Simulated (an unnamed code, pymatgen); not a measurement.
# Mg₆TlNi: calculated diffraction lines

Space group Amm2 (no. 38), a = 4.9282 Å, b = 6.2931 Å, c = 10.5981 Å.

```
site  atom    x       y       z
  2b    Tl  1/2     1/2  0.8375
  2b    Ni  1/2     1/2  0.3297
  2a    Mg    0     1/2  0.6654
  2a    Mg    0     1/2  0.1733
  4d    Mg    0  0.7668  0.9131
  4e    Mg  1/2  0.7480  0.0882
```

The structure is made up (other elements in a known structure type) and was relaxed with DFT (PBE) in that symmetry; it need not be stable.

Q: Which lines appear with neutrons of λ = 1.622 Å between 10° and 50°, and how strong are they (all lines; no thermal factor)?

```
2θ (°)   d (Å)      I  hkl
17.240  5.4110    0.9  011
17.607  5.2991    4.9  002
18.944  4.9282    3.6  100
25.722  3.6435    0.2  111
25.974  3.6087    3.2  102
29.873  3.1465    1.6  020
30.528  3.0805    0.1  013
34.886  2.7055   21.7  022
35.613  2.6521    2.0  120
35.648  2.6495   11.8  004
36.175  2.6122    0.3  113
38.432  2.4641   35.4  200
39.993  2.3716  100.0  122
40.672  2.3336   46.4  104
42.403  2.2425    0.3  211
42.566  2.2343    1.9  202
46.422  2.0578    0.1  031
47.176  2.0267    0.9  024
47.624  2.0087    0.0  015
49.422  1.9400    1.3  220
49.855  1.9242    0.1  213
```

The strongest lines are 122 at 39.99°, 104 at 40.67° and 200 at 38.43°. Calculated with pymatgen: kinematic powder neutron diffraction, constant wavelength, bound coherent scattering lengths of natural elements, Lorentz factor 1/(sin² θ cos θ), nuclear scattering alone.

Intensity goes as |F|² × multiplicity × Lorentz factor, with F = Σ b exp(−B s²) × Σ exp 2πi(hx + ky + lz) over the elements, s = sin θ/λ (b in fm):

| hkl | s (Å⁻¹) | Tl: b·T × phase sum | Ni: b·T × phase sum | Mg: b·T × phase sum | abs F | m | L | I |
| --- | --- | --- | --- | --- | --- | --- | --- | --- |
| 122 | 0.211 | 8.78 × (0.91+1.78i) | 10.30 × (1.08+1.68i) | 5.38 × (-2.13+10.44i) | 89.4 | 8 | 9.1 | 100.0 |
| 104 | 0.214 | 8.78 × (1.17-1.62i) | 10.30 × (0.84-1.82i) | 5.38 × (-1.65-10.04i) | 87.4 | 4 | 8.8 | 46.4 |
| 102 | 0.139 | 8.78 × (0.91+1.78i) | 10.30 × (1.08+1.68i) | 5.38 × (-2.05-3.74i) | 15.2 | 4 | 20.3 | 3.2 |

For 122, |F| is 87 % of what all atoms in phase would give; for 102 it is 15 %.

Measured cost of the runs behind these results (Mg6TlNi), all on 4 threads of Intel Xeon Platinum 8581C at 2.30GHz (Emerald Rapids), shared host:

| program | run | level | atoms | k-mesh | cutoff | wall time |
| --- | --- | --- | --- | --- | --- | --- |
| pymatgen | neutron powder pattern | – | – | – | – | 0.99 s |
| unnamed code | cell relaxation | PBE, spin-polarised | 8 | 6×5×5 | 420 eV | 60 s |

[Logs are printed without paths, hosts, clocks, repeated set-up lines and the standing remarks that a program may print on its own settings, such as how far it seeks lower states.]

[A formula made up here can match a known compound.]
